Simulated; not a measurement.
# LiPS3 (C2/m): the gap under strain at three levels, part 2 of 4

Aim: how the gap of LiPS3 (C2/m) follows strain, by a semilocal functional, a hybrid and G0W0.

A semilocal functional, HSE06 and G0W0, plane waves, PAW. Known limits of the many-body steps: not at the basis limit; coarse k mesh.

So far. Step 4 (Unstrained: PBE): The gap is indirect, with the least direct gap 0.37 eV higher. Step 5 (Unstrained: G0W0): The gap on the mesh goes from 1.72 eV to 3.15 eV, a correction of +1.42 eV. Between the two edge states, bare exchange in place of the xc potential would open the gap by 7.70 eV, and correlation takes back 6.28 eV.

### 6. Unstrained: HSE06

The screened hybrid is the usual rung above semilocal functionals: a quarter of exact exchange, cut off beyond a few ångström.

This step: DFT, HSE06, plane waves, PAW; PAW set soft_1.

input.yaml reads:

```yaml
crystal:
  lattice:
    - [5.5578, -3.5035, 0.0]
    - [5.5578, 3.5035, 0.0]
    - [-3.7957895619, 0.0, 5.3074392707]
  atoms:
    - { symbol: Li, position: [0.7591184309, 0.2408815691, 0.0] }
    - { symbol: Li, position: [0.2408815691, 0.7591184309, 0.0] }
    - { symbol: P, position: [0.1535229576, 0.1535229576, 0.5780140654] }
    - { symbol: P, position: [0.8464770424, 0.8464770424, 0.4219859346] }
    - { symbol: S, position: [0.2240344925, 0.7759655075, 0.5] }
    - { symbol: S, position: [0.7759655075, 0.2240344925, 0.5] }
    - { symbol: S, position: [0.197106774, 0.197106774, 0.3187113102] }
    - { symbol: S, position: [0.802893226, 0.802893226, 0.6812886898] }
    - { symbol: S, position: [0.3227742362, 0.3227742362, 0.940813349] }
    - { symbol: S, position: [0.6772257638, 0.6772257638, 0.059186651] }
kpoints:
  mp_grid: { grid: [2, 2, 4] }
  band_path:
    path:
      - [0.0, 0.0, 0.0]
      - [-0.400156, 0.400156, 0.0]
      - [-0.599844, -0.400156, 0.0]
      - [-0.5, -0.5, 0.0]
      - [-0.5, -0.5, 0.5]
      - [-0.74864416, -0.25135584, 0.5]
      - [-0.25135584, 0.25135584, 0.5]
      - [0.0, 0.0, 0.5]
      - [-0.1, -0.1, 0.0]
    npoints: 1
hamiltonian:
  xc: hse06
  pseudopotentials: { kind: paw, paw: { folder: soft_1 } }
scf:
  occupations: { method: fixed }
  n_extra_bands: 7
output:
  eigenvalues: true
  write_density: true
  write_potential: true
  elf: true
  volumetric_format: npy
```

Started as:

```
> dft run input.yaml --threads 2 --pin off --max-ram 92160MiB --backend cuda --events-out ev --progress --plain --runs-dir out --devices 1 --max-vram 13GiB
```

Numbers of over 12 decimals in the logs are rounded to 6 here.

The program printed:

```text
[...]
GPUs: using 1 of 1 available (devices: 1).
[...]
davidson cushion auto → on  (no smearing: the cushion is to keep the highest requested band from converging to the state above it; pin scf.eigensolver.cushion to override)
[...]
GPU FFT provider: cuFFT
GPU libraries: cuBLAS 13.8.2, cuFFT 12.4.0, cuSOLVER 12.3.4
Crystal: 10 atoms, lattice volume = 206.690 Å³
Basis set: ecut = 420 eV, 3981 PW (Γ)
[...]
E sigma→0 (E₀):  -7343.182798 eV
Fermi energy:    3.139585 eV
[...]
--- Band table (eV; the first three rows and the last of 9) ---
  k-point 0: bands = [... 22 lower, 2.3362, 2.6412, 2.7625, 3.1396, 6.3110, 6.8399, 7.3073, 8.0988, ... 3 higher]
  k-point 1: bands = [... 22 lower, 2.4299, 2.5614, 2.6980, 2.7110, 6.0562, 6.9565, 7.0545, 8.0366, ... 3 higher]
  k-point 2: bands = [... 22 lower, 2.3690, 2.3817, 2.4071, 2.4404, 5.9274, 6.8341, 6.9594, 8.2206, ... 3 higher]
  k-point 8: bands = [... 22 lower, 2.3925, 2.4005, 2.4638, 2.5874, 6.6906, 6.9905, 7.7307, 8.0438, ... 3 higher]
[key lines of the parts left out:]
Free energy (F): -7343.182798 eV
```

Run time: 31 s. Hardware: 1 × NVIDIA H100 80GB HBM3 (shared by 6 runs) with 2 threads of AMD EPYC 7R13 (Zen 3), shared host; peak memory 1.1 GiB.

Numbers from this step:

```
gap                  : 2.788 eV
valence top at       : Γ
conduction bottom at : A
least direct gap     : 3.157 eV
```

The gap stands +1.06 eV against PBE.

### 7. Hydrostatic -3.0 %: relaxing the ions

This step: DFT, PBE, plane waves, PAW; PAW set soft_1.

The cell differs from the one that the last finished run ended in (a 6.570 → 6.373 Å, b 6.570 → 6.373 Å, c 6.525 → 6.329 Å).

input.yaml reads:

```yaml
crystal:
  lattice:
    - [5.391066, -3.398395, 0.0]
    - [5.391066, 3.398395, 0.0]
    - [-3.681915875, 0.0, 5.1482160926]
  atoms:
    - { symbol: Li, position: [0.7591184309, 0.2408815691, 0.0] }
    - { symbol: Li, position: [0.2408815691, 0.7591184309, 0.0] }
    - { symbol: P, position: [0.1535229576, 0.1535229576, 0.5780140654] }
    - { symbol: P, position: [0.8464770424, 0.8464770424, 0.4219859346] }
    - { symbol: S, position: [0.2240344925, 0.7759655075, 0.5] }
    - { symbol: S, position: [0.7759655075, 0.2240344925, 0.5] }
    - { symbol: S, position: [0.197106774, 0.197106774, 0.3187113102] }
    - { symbol: S, position: [0.802893226, 0.802893226, 0.6812886898] }
    - { symbol: S, position: [0.3227742362, 0.3227742362, 0.940813349] }
    - { symbol: S, position: [0.6772257638, 0.6772257638, 0.059186651] }
kpoints:
  mp_grid: { grid: [4, 4, 4] }
hamiltonian:
  xc: pbe
  pseudopotentials: { kind: paw, paw: { folder: soft_1 } }
scf:
  occupations: { method: fermi_dirac, width: 0.02 }
relax:
  f_tol: 0.01
```

The program printed:

```text
GPUs: using 1 of 1 available (devices: 1).
[...]
GPU FFT provider: cuFFT
GPU libraries: cuBLAS 13.8.2, cuFFT 12.4.0, cuSOLVER 12.3.4
Crystal: 10 atoms, lattice volume = 188.641 Å³
Basis set: ecut = 420 eV, 3721 PW (Γ), exchange–correlation on 90×90×90 points (8 copies of the dense FFT grid, shifted against one another)
Bands: 36, of which v1, the nominal top of the filled ones, is band 26 counted from 1 (25 counted from 0)
[...]
- { symbol: P, position: [0.157255, 0.157255, 0.584291] }
    - { symbol: P, position: [0.842745, 0.842745, 0.415709] }
    - { symbol: S, position: [0.230900, 0.769100, 0.500000] }
    - { symbol: S, position: [0.769100, 0.230900, 0.500000] }
    - { symbol: S, position: [0.205379, 0.205379, 0.320748] }
    - { symbol: S, position: [0.794621, 0.794621, 0.679252] }
    - { symbol: S, position: [0.327229, 0.327229, 0.958892] }
    - { symbol: S, position: [0.672771, 0.672771, 0.041108] }
[key lines of the parts left out:]
SCF converged after 4 iterations
Free energy (F): -7338.557112 eV
Fermi energy:    5.712153 eV
```

The job ended after 8.1 s (1 × NVIDIA H100 80GB HBM3 (shared by 6 runs) with 2 threads; peak memory 0.95 GiB).

The steps of the relaxation:

```
step  energy less that of the first step (eV)  largest force component (eV/Å)
   1                                   0.0000                          1.3994
   2                                  -0.2451                          0.2098
   3                                  -0.2487                          0.0929
   4                                  -0.2501                          0.0145
   5                                  -0.2501                          0.0028
```

The run keeps the 4 symmetry operations that it works with, so distortions that break them were not tested.

The atoms that moved most (Å):

```csv
atom,dx,dy,dz,length
S9,-0.019,0.000,0.093,0.095
S10,0.019,0.000,-0.093,0.095
S7,0.082,0.000,0.010,0.082
S8,-0.082,0.000,-0.010,0.082
S5,0.000,-0.047,0.000,0.047
S6,0.000,0.047,0.000,0.047
P4,-0.017,0.000,-0.032,0.037
P3,0.017,0.000,0.032,0.037
```

### 8. Hydrostatic -3.0 %: PBE

input.yaml reads:

```yaml
crystal:
  lattice:
    - [5.391066, -3.398395, 0.0]
    - [5.391066, 3.398395, 0.0]
    - [-3.681915875, 0.0, 5.1482160926]
  atoms:
    - { symbol: Li, position: [0.7616267722, 0.2383732278, 0.0] }
    - { symbol: Li, position: [0.2383732278, 0.7616267722, 0.0] }
    - { symbol: P, position: [0.1572547007, 0.1572547007, 0.5842912633] }
    - { symbol: P, position: [0.8427452993, 0.8427452993, 0.4157087367] }
    - { symbol: S, position: [0.2308999754, 0.7691000246, 0.5] }
    - { symbol: S, position: [0.7691000246, 0.2308999754, 0.5] }
    - { symbol: S, position: [0.2053790632, 0.2053790632, 0.3207477991] }
    - { symbol: S, position: [0.7946209368, 0.7946209368, 0.6792522009] }
    - { symbol: S, position: [0.3272293085, 0.3272293085, 0.9588917328] }
    - { symbol: S, position: [0.6727706915, 0.6727706915, 0.0411082672] }
kpoints:
  mp_grid: { grid: [4, 4, 4] }
  band_path:
    path:
      - [0.0, 0.0, 0.0]
      - [-0.400156, 0.400156, 0.0]
      - [-0.599844, -0.400156, 0.0]
      - [-0.5, -0.5, 0.0]
      - [-0.5, -0.5, 0.5]
      - [-0.74864416, -0.25135584, 0.5]
      - [-0.25135584, 0.25135584, 0.5]
      - [0.0, 0.0, 0.5]
      - [-0.1, -0.1, 0.0]
    npoints: 1
hamiltonian:
  xc: pbe
  pseudopotentials: { kind: paw, paw: { folder: soft_1 } }
scf:
  occupations: { method: fermi_dirac, width: 0.02 }
  n_extra_bands: 7
output:
  eigenvalues: true
  forces: true
  stress: true
```

The program printed:

```text
[...]
GPUs: using 1 of 1 available (devices: 1).
[...]
GPU FFT provider: cuFFT
GPU libraries: cuBLAS 13.8.2, cuFFT 12.4.0, cuSOLVER 12.3.4
Crystal: 10 atoms, lattice volume = 188.641 Å³
Basis set: ecut = 420 eV, 3721 PW (Γ), exchange–correlation on 90×90×90 points (8 copies of the dense FFT grid, shifted against one another)
[...]
k-point 0: bands = [... 22 lower, 3.8201, 4.4114, 4.4325, 4.8579, 7.0308, 7.3919, 7.8292, 8.5045, ... 3 higher]
  k-point 1: bands = [... 22 lower, 4.0957, 4.2464, 4.2828, 4.3581, 6.7038, 7.5249, 7.5332, 8.3517, ... 3 higher]
  k-point 2: bands = [... 22 lower, 3.9055, 3.9092, 4.0453, 4.1533, 6.5665, 7.4221, 7.4852, 8.5162, ... 3 higher]
  k-point 23: bands = [... 22 lower, 3.8407, 3.9568, 4.1409, 4.3606, 7.3688, 7.5262, 8.4502, 8.5041, ... 3 higher]
[key lines of the parts left out:]
SCF converged after 9 iterations
Free energy (F): -7338.557112 eV
Fermi energy:    5.712146 eV
P = ⅓ Tr σ = 3.8114 GPa (38.114 kbar)
```

It took 8.8 s on 1 × NVIDIA H100 80GB HBM3 (shared by 6 runs) with 2 threads; peak memory 0.92 GiB; 8.5 s of CPU time.

Numbers from this step:

| Property | Result |
| --- | --- |
| pressure | 3.811 GPa |
| gap | 1.709 eV |
| valence top at | Γ |
| conduction bottom at | A |
| least direct gap | 2.130 eV |

The gap is indirect, with the least direct gap 0.42 eV higher.

### 9. Hydrostatic -3.0 %: G0W0

This step: G0W0 on PBE, plane waves, PAW; PAW set soft_1.

input.yaml, the sections that differ from step 8:

```yaml
kpoints:
  mp_grid: { grid: [2, 2, 2] }
scf:
  occupations: { method: fixed }
gw:
  n_empty_bands: 777
  ecut_chi: 140
  qp_bands: [v3, c3]
  qp_kpoints: band_edges
  screening: { model: contour_deformation }
# crystal, hamiltonian: as in step 8
# output: removed
```

The program printed:

```text
GPUs: using 1 of 1 available (devices: 1).
[...]
GPU FFT provider: cuFFT
GPU libraries: cuBLAS 13.8.2, cuFFT 12.4.0, cuSOLVER 12.3.4
Crystal: 10 atoms, lattice volume = 188.641 Å³
Basis set: ecut = 420 eV, 3721 PW (Γ)
Bands: 36, of which v1, the nominal top of the filled ones, is band 26 counted from 1 (25 counted from 0)
Symmetry: 4 space group operations
[...]
k-points: 6 of 8
[...]
1    25      4.0538   -17.9654     2.2627   -14.8862  0.7394     3.2216     3.2373  root
[...]
5    26      4.3605   -18.3336     2.2509   -15.2501  0.7420     3.5133     3.5280  root
     5    27      7.3677   -10.0610    -4.3549   -14.8998  0.7489     7.8566     7.8516  root
     5    28      7.5278    -8.9811    -4.2202   -13.6402  0.7669     7.9699     7.9667  root
     5    29      8.4533    -9.3119    -4.4811   -14.2514  0.7492     8.9168     8.9117  root
[key lines of the parts left out:]
SCF converged after 9 iterations
Free energy (F): -7338.463747 eV
Fermi energy:    4.861530 eV
```

Run time: 16 s. Hardware: 1 × NVIDIA H100 80GB HBM3 (shared by 6 runs) with 2 threads; peak memory 1.8 GiB.

Numbers from this step:

```yaml
bands_summed: 803
rpa_eps_infinity_on_this_mesh_eigenvalues: 5.514, 5.722, 7.492
plane_waves_in_the_screening_matrix: 703
g0w0_gap_on_the_mesh: 2.977 eV
k_of_the_valence_top: 0, 0, 0
k_of_the_conduction_bottom: 0, 0, -0.5
starting_gap_on_the_mesh: 1.699 eV
least_direct_g0w0_gap_on_the_computed_points: 3.410 eV
```

The gap on the mesh goes from 1.70 eV to 2.98 eV, a correction of +1.28 eV. Between the two edge states, bare exchange in place of the xc potential would open the gap by 7.65 eV, and correlation takes back 6.37 eV.

### 10. Hydrostatic -3.0 %: HSE06

This step: DFT, HSE06, plane waves, PAW; PAW set soft_1.

Edit input.yaml of step 9 so:

```diff
@@ -17,5 +17,17 @@
 kpoints:
-  mp_grid: { grid: [2, 2, 2] }
+  mp_grid: { grid: [2, 2, 4] }
+  band_path:
+    path:
+      - [0.0, 0.0, 0.0]
+      - [-0.400156, 0.400156, 0.0]
+      - [-0.599844, -0.400156, 0.0]
+      - [-0.5, -0.5, 0.0]
+      - [-0.5, -0.5, 0.5]
+      - [-0.74864416, -0.25135584, 0.5]
+      - [-0.25135584, 0.25135584, 0.5]
+      - [0.0, 0.0, 0.5]
+      - [-0.1, -0.1, 0.0]
+    npoints: 1
 hamiltonian:
-  xc: pbe
+  xc: hse06
   pseudopotentials: { kind: paw, paw: { folder: soft_1 } }
@@ -23,7 +35,4 @@
   occupations: { method: fixed }
-gw:
-  n_empty_bands: 777
-  ecut_chi: 140
-  qp_bands: [v3, c3]
-  qp_kpoints: band_edges
-  screening: { model: contour_deformation }
+  n_extra_bands: 7
+output:
+  eigenvalues: true
```

The program printed:

```text
[...]
GPUs: using 1 of 1 available (devices: 1).
[...]
GPU FFT provider: cuFFT
GPU libraries: cuBLAS 13.8.2, cuFFT 12.4.0, cuSOLVER 12.3.4
Crystal: 10 atoms, lattice volume = 188.641 Å³
Basis set: ecut = 420 eV, 3721 PW (Γ)
Bands: 33, of which v1, the nominal top of the filled ones, is band 26 counted from 1 (25 counted from 0)
Symmetry: 4 space group operations
[...]
k-points: 9 of 16
[...]
E sigma→0 (E₀):  -7342.929988 eV
Fermi energy:    4.186582 eV
[...]
--- Band table (eV; the first three rows and the last of 9) ---
  k-point 0: bands = [... 22 lower, 3.1502, 3.7767, 3.8237, 4.1866, 7.3880, 7.7433, 8.3562, 8.9494, ... 3 higher]
  k-point 1: bands = [... 22 lower, 3.4315, 3.5538, 3.6160, 3.7045, 7.0654, 7.8801, 7.9619, 8.7762, ... 3 higher]
  k-point 2: bands = [... 22 lower, 3.1806, 3.2051, 3.3449, 3.4888, 6.9327, 7.8118, 7.8517, 8.9488, ... 3 higher]
  k-point 8: bands = [... 22 lower, 3.1582, 3.2519, 3.4622, 3.6417, 7.7946, 7.9536, 8.9011, 8.9149, ... 3 higher]
[key lines of the parts left out:]
Free energy (F): -7342.929988 eV
```

It took 23 s on 1 × NVIDIA H100 80GB HBM3 (shared by 6 runs) with 2 threads; peak memory 1.1 GiB; 31 s of CPU time.

Numbers from this step:

```
gap                  : 2.746 eV
valence top at       : Γ
conduction bottom at : A
least direct gap     : 3.162 eV
```

The gap stands +1.04 eV against PBE.

### 11. Hydrostatic +1.0 %: relaxing the ions

This step: DFT, PBE, plane waves, PAW; PAW set soft_1.

The cell differs from the one that the last finished run ended in (a 6.373 → 6.636 Å, b 6.373 → 6.636 Å, c 6.329 → 6.590 Å).

input.yaml reads:

```yaml
crystal:
  lattice:
    - [5.613378, -3.538535, 0.0]
    - [5.613378, 3.538535, 0.0]
    - [-3.8337474575, 0.0, 5.3605136634]
  atoms:
    - { symbol: Li, position: [0.7591184309, 0.2408815691, 0.0] }
    - { symbol: Li, position: [0.2408815691, 0.7591184309, 0.0] }
    - { symbol: P, position: [0.1535229576, 0.1535229576, 0.5780140654] }
    - { symbol: P, position: [0.8464770424, 0.8464770424, 0.4219859346] }
    - { symbol: S, position: [0.2240344925, 0.7759655075, 0.5] }
    - { symbol: S, position: [0.7759655075, 0.2240344925, 0.5] }
    - { symbol: S, position: [0.197106774, 0.197106774, 0.3187113102] }
    - { symbol: S, position: [0.802893226, 0.802893226, 0.6812886898] }
    - { symbol: S, position: [0.3227742362, 0.3227742362, 0.940813349] }
    - { symbol: S, position: [0.6772257638, 0.6772257638, 0.059186651] }
kpoints:
  mp_grid: { grid: [4, 4, 4] }
hamiltonian:
  xc: pbe
  pseudopotentials: { kind: paw, paw: { folder: soft_1 } }
scf:
  occupations: { method: fermi_dirac, width: 0.02 }
relax:
  f_tol: 0.01
```

The program printed:

```text
GPUs: using 1 of 1 available (devices: 1).
[...]
GPU FFT provider: cuFFT
GPU libraries: cuBLAS 13.8.2, cuFFT 12.4.0, cuSOLVER 12.3.4
Crystal: 10 atoms, lattice volume = 212.953 Å³
Basis set: ecut = 420 eV, 4111 PW (Γ), exchange–correlation on 90×90×90 points (8 copies of the dense FFT grid, shifted against one another)
Bands: 36, of which v1, the nominal top of the filled ones, is band 26 counted from 1 (25 counted from 0)
[...]
- { symbol: Li, position: [0.241547, 0.758453, 0] }
    - { symbol: P, position: [0.152145, 0.152145, 0.575600] }
    - { symbol: P, position: [0.847855, 0.847855, 0.424400] }
    - { symbol: S, position: [0.221690, 0.778310, 0.5] }
    - { symbol: S, position: [0.778310, 0.221690, 0.5] }
    - { symbol: S, position: [0.193820, 0.193820, 0.317163] }
    - { symbol: S, position: [0.806180, 0.806180, 0.682837] }
    - { symbol: S, position: [0.321421, 0.321421, 0.934303] }
    - { symbol: S, position: [0.678579, 0.678579, 0.065697] }
[key lines of the parts left out:]
SCF converged after 5 iterations
Free energy (F): -7338.845183 eV
Fermi energy:    4.385856 eV
```

Run time: 6.6 s. Hardware: 1 × NVIDIA H100 80GB HBM3 (shared by 6 runs) with 2 threads; peak memory 0.95 GiB; 6.7 s of CPU time.

The steps of the relaxation:

| step | energy less that of the first step (eV) | largest force component (eV/Å) |
| --- | --- | --- |
| 1 | 0.0000 | 0.3809 |
| 2 | -0.0241 | 0.1017 |
| 3 | -0.0251 | 0.0337 |
| 4 | -0.0253 | 0.0080 |

The run keeps the 4 symmetry operations that it works with, so distortions that break them were not tested.

The atoms that moved most (Å):

```csv
atom,dx,dy,dz,length
S10,-0.010,0.000,0.035,0.036
S9,0.010,0.000,-0.035,0.036
S8,0.031,0.000,0.008,0.032
S7,-0.031,0.000,-0.008,0.032
S5,0.000,0.017,0.000,0.017
S6,0.000,-0.017,0.000,0.017
P3,-0.006,0.000,-0.013,0.014
P4,0.006,0.000,0.013,0.014
```

### 12. Hydrostatic +1.0 %: PBE

input.yaml reads:

```yaml
crystal:
  lattice:
    - [5.613378, -3.538535, 0.0]
    - [5.613378, 3.538535, 0.0]
    - [-3.8337474575, 0.0, 5.3605136634]
  atoms:
    - { symbol: Li, position: [0.758452996, 0.241547004, 0.0] }
    - { symbol: Li, position: [0.241547004, 0.758452996, 0.0] }
    - { symbol: P, position: [0.1521445617, 0.1521445617, 0.5756000867] }
    - { symbol: P, position: [0.8478554383, 0.8478554383, 0.4243999133] }
    - { symbol: S, position: [0.2216896845, 0.7783103155, 0.5] }
    - { symbol: S, position: [0.7783103155, 0.2216896845, 0.5] }
    - { symbol: S, position: [0.1938198191, 0.1938198191, 0.3171632839] }
    - { symbol: S, position: [0.8061801809, 0.8061801809, 0.6828367161] }
    - { symbol: S, position: [0.321420614, 0.321420614, 0.9343027651] }
    - { symbol: S, position: [0.678579386, 0.678579386, 0.0656972349] }
kpoints:
  mp_grid: { grid: [4, 4, 4] }
  band_path:
    path:
      - [0.0, 0.0, 0.0]
      - [-0.400156, 0.400156, 0.0]
      - [-0.599844, -0.400156, 0.0]
      - [-0.5, -0.5, 0.0]
      - [-0.5, -0.5, 0.5]
      - [-0.74864416, -0.25135584, 0.5]
      - [-0.25135584, 0.25135584, 0.5]
      - [0.0, 0.0, 0.5]
      - [-0.1, -0.1, 0.0]
    npoints: 1
hamiltonian:
  xc: pbe
  pseudopotentials: { kind: paw, paw: { folder: soft_1 } }
scf:
  occupations: { method: fermi_dirac, width: 0.02 }
  n_extra_bands: 7
output:
  eigenvalues: true
  forces: true
  stress: true
```

The program printed:

```text
[...]
GPUs: using 1 of 1 available (devices: 1).
[...]
GPU FFT provider: cuFFT
GPU libraries: cuBLAS 13.8.2, cuFFT 12.4.0, cuSOLVER 12.3.4
Crystal: 10 atoms, lattice volume = 212.953 Å³
Basis set: ecut = 420 eV, 4111 PW (Γ), exchange–correlation on 90×90×90 points (8 copies of the dense FFT grid, shifted against one another)
[...]
k-point 0: bands = [... 22 lower, 2.7558, 2.9474, 3.1078, 3.5151, 5.6228, 6.2251, 6.4730, 7.3925, ... 3 higher]
  k-point 1: bands = [... 22 lower, 2.8218, 2.8876, 3.1313, 3.1329, 5.3826, 6.3261, 6.3297, 7.3605, ... 3 higher]
  k-point 2: bands = [... 22 lower, 2.7919, 2.8452, 2.8479, 2.8501, 5.2564, 6.1366, 6.3319, 7.5498, ... 3 higher]
  k-point 23: bands = [... 22 lower, 2.8249, 2.8576, 2.8613, 3.0075, 5.9352, 6.2602, 6.9433, 7.3682, ... 3 higher]
[key lines of the parts left out:]
SCF converged after 9 iterations
Free energy (F): -7338.845183 eV
Fermi energy:    4.385849 eV
P = ⅓ Tr σ = 0.4757 GPa (4.757 kbar)
```

It took 9.4 s on 1 × NVIDIA H100 80GB HBM3 (shared by 6 runs) with 2 threads; peak memory 0.93 GiB.

This step gave:

```yaml
pressure: 0.4757 GPa
gap: 1.741 eV
valence_top_at: Γ
conduction_bottom_at: A
least_direct_gap: 2.090 eV
```

The gap is indirect, with the least direct gap 0.35 eV higher.

(Continued in part 3 of 4.)

[Paths, hosts, dates, memory and timing lines, banners, echoed tables and standing remarks are left out of the program output.]

[Logs are printed without paths, hosts, clocks, repeated set-up lines and the standing remarks that a program may print on its own settings, such as how far it seeks lower states.]

[Runs of the session that timed out or met a known fault of the program may be left out.]

[Cells called generated may have been cut or substituted from an entry of the Crystallography Open Database or the Materials Project.]

[Hosts, paths, dates, database ids (printed as entryN), source tags and the programs' standing remarks are cut or masked in the printed files.]
